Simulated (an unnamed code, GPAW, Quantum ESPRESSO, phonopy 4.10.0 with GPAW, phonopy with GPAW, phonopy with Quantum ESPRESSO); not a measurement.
# SrLi (Pm-3m): converging finite-displacement phonons, part 2 of 3

Aim: how the phonons of SrLi (Pm-3m) from displaced cells move with one setting, and at what cost.

Quantum ESPRESSO 7.5; DFT LDA, plane waves, GBRV ultrasoft pseudopotentials (first level; the others are named where they enter).

So far, highest optical zone-centre mode (no LO-TO term) (cm⁻¹): step 5 (from forces to phonons, Quantum ESPRESSO LDA (own cell)) 240; step 7 (from forces to phonons, shift 0.02 Å, LDA, phonopy 4.10.0 with GPAW) 241.

The structure was built from a prototype and need not be the compound's stable phase.

## 10. From forces to phonons, shift 0.001 Å

Level of this step: DFT LDA, scalar-relativistic, plane waves, GPAW PAW setups (phonopy 4.10.0 with GPAW).

Contents of phonons.py:

```python
import numpy as np
import phonopy

ph = phonopy.load('phonopy_disp.yaml', produce_fc=False, is_nac=False)
f = np.load('forces.npy')
ph.forces = f - f.mean(axis=1, keepdims=True)
ph.produce_force_constants()
ph.symmetrize_force_constants()
ph.run_qpoints([[0, 0, 0]])
print('THz', np.round(ph.qpoints.frequencies[0], 3))
ph.set_irreps([0, 0, 0], degeneracy_tolerance=0.05)
ph.show_irreps()
```

The run is started by

```bash
> python phonons.py
```

Log:

```text
THz [-0.   -0.   -0.    7.22  7.22  7.22]

-------------------------------
  Irreducible representations
-------------------------------
q-point: [0. 0. 0.]
Point group: m-3m
Point group at q-point: m-3m

Original rotation matrices:

     1         2         3         4         5         6
 --------  --------  --------  --------  --------  --------
  1  0  0  -1  0  0   0 -1  0   0  1  0  -1  0  0   1  0  0
  0  1  0   0 -1  0   1  0  0  -1  0  0   0 -1  0   0  1  0
  0  0  1   0  0 -1   0  0  1   0  0 -1   0  0  1   0  0 -1

     7         8         9        10        11        12
 --------  --------  --------  --------  --------  --------
[...]
13        14        15        16        17        18
 --------  --------  --------  --------  --------  --------
[...]
37        38        39        40        41        42
[...]
43        44        45        46        47        48
[...]
Transformation matrix:

 1.000  0.000  0.000
 0.000  1.000  0.000
 0.000  0.000  1.000

Rotation matrices after transformation matrix:

[...]
C4        S4       C4^2       sgh       C2        sgd
[...]
C4^2       sgh       C2        sgd       C3        S6
[...]
C2        sgd       C3        S6        C4        S4
[...]
C3        S6        C2        sgd       C3        S6
[...]
C4        S4        C3        S6        C4        S4
[...]
C3        S6        C2        sgd       C3        S6
 --------  --------  --------  --------  --------  --------
[...]
C2        sgd       C3        S6        C4        S4
 --------  --------  --------  --------  --------  --------
[...]
0  0 -1   0  0  1   0  0 -1   0  0  1   0  0 -1   0  0  1
  0 -1  0   0  1  0  -1  0  0   1  0  0   0  1  0   0 -1  0

Character table:

  1 (  -0.000): T1u
    ( 3,   0.0) ( 3, 180.0) ( 1,   0.0) ( 1, 180.0) ( 1, 180.0) ( 1,   0.0)
    ( 1,   0.0) ( 1, 180.0) ( 1, 180.0) ( 1,   0.0) ( 1, 180.0) ( 1,   0.0)
    ( 1, 180.0) ( 1,   0.0) ( 1, 180.0) ( 1,   0.0) ( 0,   0.0) ( 0,   0.0)
[...]
4 (   7.220): T1u
[...]
( 0,   0.0) ( 0,   0.0) ( 1, 180.0) ( 1,   0.0) ( 0,   0.0) ( 0,   0.0)
    ( 1, 180.0) ( 1,   0.0) ( 0,   0.0) ( 0,   0.0) ( 1,   0.0) ( 1, 180.0)
```

The highest optical mode goes from 240.2 cm⁻¹ in the first run to 240.8 cm⁻¹ in the same cell.

## 11. Side by side: Quantum ESPRESSO LDA GBRV ultrasoft 45 (own cell) and GPAW LDA 650, shift 0.001 A

Modes are paired by rank here, not by symmetry.

Numbers from this step:

* root-mean-square difference: 0.65 cm⁻¹
* largest difference: 0.65 cm⁻¹

Mode numbers are those of the first run; the acoustic modes at Γ are left out. Frequencies side by side, by row:

```csv
q (reciprocal lattice),mode,Quantum ESPRESSO LDA GBRV ultrasoft 45 (own cell) (cm⁻¹),"GPAW LDA 650, shift 0.001 A (cm⁻¹)"
0 0 0,4,240.2,240.8
0 0 0,5,240.2,240.8
0 0 0,6,240.2,240.8
```

The largest difference on the solved modes is 0.65 cm⁻¹, 0.27 % of the first level's highest frequency.

## 12. Displaced cells, shift 0.005 Å

Contents of forces.py:

```python
import os
import numpy as np
from ase.io import read, write
from gpaw import GPAW, PW, FermiDirac
from glob import glob
from ase.parallel import parprint, world

def calculator(label):
    return GPAW(mode=PW(650), xc='LDA', kpts={'size': (10, 10, 10), 'gamma': True}, occupations=FermiDirac(0.1),
                convergence={'forces': 1e-4, 'density': 1e-7}, maxiter=200, txt=label + '.txt')

forces = []
for name in sorted(glob('POSCAR-*')):
    atoms = read(name, format='vasp')
    atoms.calc = calculator(name.replace('POSCAR', 'disp'))
    forces.append(atoms.get_forces())
    parprint(name, 'energy', round(atoms.get_potential_energy(), 6), 'eV  largest force', round(float(abs(forces[-1]).max()), 5), 'eV/A', flush=True)
if world.rank == 0:
    np.save('forces.npy', np.array(forces))
```

Contents of POSCAR:

```
Li Sr
 1.0000000000000000
     4.1013865999999970    0.0000000000000000    0.0000000000000000
     0.0000000000000000    4.1013865999999970    0.0000000000000000
     0.0000000000000000    0.0000000000000000    4.1013865999999970
 Li  Sr 
   1   1
Direct
  0.0000000000000000  0.0000000000000000  0.0000000000000000
  0.5000000000000000  0.5000000000000000  0.5000000000000000
```

Contents of displace.py:

```python
import phonopy
from phonopy.interface.calculator import read_crystal_structure, write_supercells_with_displacements

cell, info = read_crystal_structure('POSCAR', interface_mode='vasp')
ph = phonopy.Phonopy(cell, supercell_matrix=[1, 1, 1], primitive_matrix='P')
ph.generate_displacements(distance=0.005)
write_supercells_with_displacements('vasp', ph.supercell, ph.supercells_with_displacements)
ph.save('phonopy_disp.yaml')
print(len(ph.supercells_with_displacements), 'displaced supercells of', len(ph.supercell), 'atoms')
```

The run is started by

```bash
> python displace.py
> mpirun -n 4 gpaw python forces.py
```

Log:

```text
POSCAR-001 energy -3.926182 eV  largest force 0.00686 eV/A
POSCAR-002 energy -3.926182 eV  largest force 0.00686 eV/A
```

The largest force component is 0.0069 eV/Å.

## 13. Force constants by phonopy, shift 0.005 Å

phonons.py is that of step 10.

The run is started by

```bash
> python phonons.py
```

Log:

```text
THz [-0.   -0.    0.    7.22  7.22  7.22]

-------------------------------
  Irreducible representations
-------------------------------
q-point: [0. 0. 0.]
Point group: m-3m
Point group at q-point: m-3m

Original rotation matrices:

     1         2         3         4         5         6
 --------  --------  --------  --------  --------  --------
  1  0  0  -1  0  0   0 -1  0   0  1  0  -1  0  0   1  0  0
  0  1  0   0 -1  0   1  0  0  -1  0  0   0 -1  0   0  1  0
  0  0  1   0  0 -1   0  0  1   0  0 -1   0  0  1   0  0 -1

     7         8         9        10        11        12
 --------  --------  --------  --------  --------  --------
[...]
13        14        15        16        17        18
 --------  --------  --------  --------  --------  --------
[...]
37        38        39        40        41        42
[...]
43        44        45        46        47        48
[...]
Transformation matrix:

 1.000  0.000  0.000
 0.000  1.000  0.000
 0.000  0.000  1.000

Rotation matrices after transformation matrix:

[...]
C4        S4       C4^2       sgh       C2        sgd
[...]
C4^2       sgh       C2        sgd       C3        S6
[...]
C2        sgd       C3        S6        C4        S4
[...]
C3        S6        C2        sgd       C3        S6
[...]
C4        S4        C3        S6        C4        S4
[...]
C3        S6        C2        sgd       C3        S6
 --------  --------  --------  --------  --------  --------
[...]
C2        sgd       C3        S6        C4        S4
 --------  --------  --------  --------  --------  --------
[...]
0  0 -1   0  0  1   0  0 -1   0  0  1   0  0 -1   0  0  1
  0 -1  0   0  1  0  -1  0  0   1  0  0   0  1  0   0 -1  0

Character table:

  1 (  -0.000): T1u
    ( 3,   0.0) ( 3, 180.0) ( 1,   0.0) ( 1, 180.0) ( 1, 180.0) ( 1,   0.0)
    ( 1,   0.0) ( 1, 180.0) ( 1, 180.0) ( 1,   0.0) ( 1, 180.0) ( 1,   0.0)
    ( 1, 180.0) ( 1,   0.0) ( 1, 180.0) ( 1,   0.0) ( 0,   0.0) ( 0,   0.0)
[...]
4 (   7.220): T1u
[...]
( 0,   0.0) ( 0,   0.0) ( 1, 180.0) ( 1,   0.0) ( 0,   0.0) ( 0,   0.0)
    ( 1, 180.0) ( 1,   0.0) ( 0,   0.0) ( 0,   0.0) ( 1,   0.0) ( 1, 180.0)
```

The highest optical mode goes from 240.2 cm⁻¹ in the first run to 240.8 cm⁻¹ in the same cell.

## 14. The two compared: Quantum ESPRESSO LDA GBRV ultrasoft 45 (own cell) and GPAW LDA 650, shift 0.005 A

Modes are paired by rank here, not by symmetry.

Mode numbers are those of the first run; the acoustic modes at Γ are left out. Frequencies side by side, by row:

```csv
q (reciprocal lattice),mode,Quantum ESPRESSO LDA GBRV ultrasoft 45 (own cell) (cm⁻¹),"GPAW LDA 650, shift 0.005 A (cm⁻¹)"
0 0 0,4,240.2,240.8
0 0 0,5,240.2,240.8
0 0 0,6,240.2,240.8
```

The largest difference on the solved modes is 0.65 cm⁻¹, 0.27 % of the first level's highest frequency.

## 15. Forces on displaced atoms, shift 0.05 Å

forces.py is that of step 12.

POSCAR is that of step 12.

Changes to displace.py since step 12:

```diff
@@ -5,3 +5,3 @@
 ph = phonopy.Phonopy(cell, supercell_matrix=[1, 1, 1], primitive_matrix='P')
-ph.generate_displacements(distance=0.005)
+ph.generate_displacements(distance=0.05)
 write_supercells_with_displacements('vasp', ph.supercell, ph.supercells_with_displacements)
```

The run is started by

```bash
> python displace.py
> mpirun -n 4 gpaw python forces.py
```

Log:

```text
POSCAR-001 energy -3.924484 eV  largest force 0.06852 eV/A
POSCAR-002 energy -3.924484 eV  largest force 0.06852 eV/A
```

The largest force component is 0.069 eV/Å.

## 16. Force constants by phonopy, shift 0.05 Å

phonons.py is that of step 13.

The run is started by

```bash
> python phonons.py
```

Log:

```text
THz [0.    0.    0.    7.216 7.216 7.216]

-------------------------------
  Irreducible representations
-------------------------------
q-point: [0. 0. 0.]
Point group: m-3m
Point group at q-point: m-3m

Original rotation matrices:

     1         2         3         4         5         6
 --------  --------  --------  --------  --------  --------
  1  0  0  -1  0  0   0 -1  0   0  1  0  -1  0  0   1  0  0
  0  1  0   0 -1  0   1  0  0  -1  0  0   0 -1  0   0  1  0
  0  0  1   0  0 -1   0  0  1   0  0 -1   0  0  1   0  0 -1

     7         8         9        10        11        12
 --------  --------  --------  --------  --------  --------
[...]
13        14        15        16        17        18
 --------  --------  --------  --------  --------  --------
[...]
37        38        39        40        41        42
[...]
43        44        45        46        47        48
[...]
Transformation matrix:

 1.000  0.000  0.000
 0.000  1.000  0.000
 0.000  0.000  1.000

Rotation matrices after transformation matrix:

[...]
C4        S4       C4^2       sgh       C2        sgd
[...]
C4^2       sgh       C2        sgd       C3        S6
[...]
C2        sgd       C3        S6        C4        S4
[...]
C3        S6        C2        sgd       C3        S6
[...]
C4        S4        C3        S6        C4        S4
[...]
C3        S6        C2        sgd       C3        S6
 --------  --------  --------  --------  --------  --------
[...]
C2        sgd       C3        S6        C4        S4
 --------  --------  --------  --------  --------  --------
[...]
0  0 -1   0  0  1   0  0 -1   0  0  1   0  0 -1   0  0  1
  0 -1  0   0  1  0  -1  0  0   1  0  0   0  1  0   0 -1  0

Character table:

  1 (  -0.000): T1u
    ( 3,   0.0) ( 3, 180.0) ( 1,   0.0) ( 1, 180.0) ( 1, 180.0) ( 1,   0.0)
    ( 1,   0.0) ( 1, 180.0) ( 1, 180.0) ( 1,   0.0) ( 1, 180.0) ( 1,   0.0)
    ( 1, 180.0) ( 1,   0.0) ( 1, 180.0) ( 1,   0.0) ( 0,   0.0) ( 0,   0.0)
[...]
4 (   7.216): T1u
[...]
( 0,   0.0) ( 0,   0.0) ( 1, 180.0) ( 1,   0.0) ( 0,   0.0) ( 0,   0.0)
    ( 1, 180.0) ( 1,   0.0) ( 0,   0.0) ( 0,   0.0) ( 1,   0.0) ( 1, 180.0)
```

The highest optical mode goes from 240.2 cm⁻¹ in the first run to 240.7 cm⁻¹ in the same cell.

## 17. Side by side: Quantum ESPRESSO LDA GBRV ultrasoft 45 (own cell) and GPAW LDA 650, shift 0.05 A

Modes are paired by rank here, not by symmetry.

Numbers from this step:

* root-mean-square difference: 0.55 cm⁻¹
* largest difference: 0.55 cm⁻¹

Mode numbers are those of the first run; the acoustic modes at Γ are left out. Frequencies side by side, by row:

```csv
q (reciprocal lattice),mode,Quantum ESPRESSO LDA GBRV ultrasoft 45 (own cell) (cm⁻¹),"GPAW LDA 650, shift 0.05 A (cm⁻¹)"
0 0 0,4,240.2,240.7
0 0 0,5,240.2,240.7
0 0 0,6,240.2,240.7
```

The largest difference on the solved modes is 0.55 cm⁻¹, 0.23 % of the first level's highest frequency.

## 18. Forces on displaced atoms, shift 0.1 Å

forces.py is that of step 15.

POSCAR is that of step 15.

Changes to displace.py since step 15:

```diff
@@ -5,3 +5,3 @@
 ph = phonopy.Phonopy(cell, supercell_matrix=[1, 1, 1], primitive_matrix='P')
-ph.generate_displacements(distance=0.05)
+ph.generate_displacements(distance=0.1)
 write_supercells_with_displacements('vasp', ph.supercell, ph.supercells_with_displacements)
```

The run is started by

```bash
> python displace.py
> mpirun -n 4 gpaw python forces.py
```

Log:

```text
POSCAR-001 energy -3.919348 eV  largest force 0.13669 eV/A
POSCAR-002 energy -3.919348 eV  largest force 0.13669 eV/A
```

The largest force component is 0.14 eV/Å.

## 19. From forces to phonons, shift 0.1 Å

phonons.py is that of step 16.

The run is started by

```bash
> python phonons.py
```

Log:

```text
THz [-0.     0.     0.     7.207  7.207  7.207]

-------------------------------
  Irreducible representations
-------------------------------
q-point: [0. 0. 0.]
Point group: m-3m
Point group at q-point: m-3m

Original rotation matrices:

     1         2         3         4         5         6
 --------  --------  --------  --------  --------  --------
  1  0  0  -1  0  0   0 -1  0   0  1  0  -1  0  0   1  0  0
  0  1  0   0 -1  0   1  0  0  -1  0  0   0 -1  0   0  1  0
  0  0  1   0  0 -1   0  0  1   0  0 -1   0  0  1   0  0 -1

     7         8         9        10        11        12
 --------  --------  --------  --------  --------  --------
[...]
13        14        15        16        17        18
 --------  --------  --------  --------  --------  --------
[...]
37        38        39        40        41        42
[...]
43        44        45        46        47        48
[...]
Transformation matrix:

 1.000  0.000  0.000
 0.000  1.000  0.000
 0.000  0.000  1.000

[...]
C4        S4       C4^2       sgh       C2        sgd
[...]
C4^2       sgh       C2        sgd       C3        S6
[...]
C2        sgd       C3        S6        C4        S4
[...]
C3        S6        C2        sgd       C3        S6
[...]
C4        S4        C3        S6        C4        S4
[...]
C3        S6        C2        sgd       C3        S6
 --------  --------  --------  --------  --------  --------
[...]
C2        sgd       C3        S6        C4        S4
 --------  --------  --------  --------  --------  --------
[...]
0  0 -1   0  0  1   0  0 -1   0  0  1   0  0 -1   0  0  1
  0 -1  0   0  1  0  -1  0  0   1  0  0   0  1  0   0 -1  0

Character table:

  1 (  -0.000): T1u
    ( 3,   0.0) ( 3, 180.0) ( 1,   0.0) ( 1, 180.0) ( 1, 180.0) ( 1,   0.0)
    ( 1,   0.0) ( 1, 180.0) ( 1, 180.0) ( 1,   0.0) ( 1, 180.0) ( 1,   0.0)
    ( 1, 180.0) ( 1,   0.0) ( 1, 180.0) ( 1,   0.0) ( 0,   0.0) ( 0,   0.0)
[...]
4 (   7.207): T1u
[...]
( 0,   0.0) ( 0,   0.0) ( 1, 180.0) ( 1,   0.0) ( 0,   0.0) ( 0,   0.0)
    ( 1, 180.0) ( 1,   0.0) ( 0,   0.0) ( 0,   0.0) ( 1,   0.0) ( 1, 180.0)
```

The highest optical mode goes from 240.2 cm⁻¹ in the first run to 240.4 cm⁻¹ in the same cell.

## 20. Side by side: Quantum ESPRESSO LDA GBRV ultrasoft 45 (own cell) and GPAW LDA 650, shift 0.1 A

Modes are paired by rank here, not by symmetry.

Worked out from the results:

```yaml
root_mean_square_difference: 0.23 cm⁻¹
largest_difference: 0.23 cm⁻¹
```

Mode numbers are those of the first run; the acoustic modes at Γ are left out. Frequencies side by side, by row:

```csv
q (reciprocal lattice),mode,Quantum ESPRESSO LDA GBRV ultrasoft 45 (own cell) (cm⁻¹),"GPAW LDA 650, shift 0.1 A (cm⁻¹)"
0 0 0,4,240.2,240.4
0 0 0,5,240.2,240.4
0 0 0,6,240.2,240.4
```

The largest difference on the solved modes is 0.23 cm⁻¹, 0.096 % of the first level's highest frequency.

[end of part 2 of 3]

[Host names and launcher messages were left out of these logs when they were recorded.]

[Logs are printed without paths, hosts, clocks, repeated set-up lines and the standing remarks that a program may print on its own settings, such as how far it seeks lower states.]

[Hosts, paths, dates, database ids (printed as entryN), source tags and the programs' standing remarks are cut or masked in the printed files.]
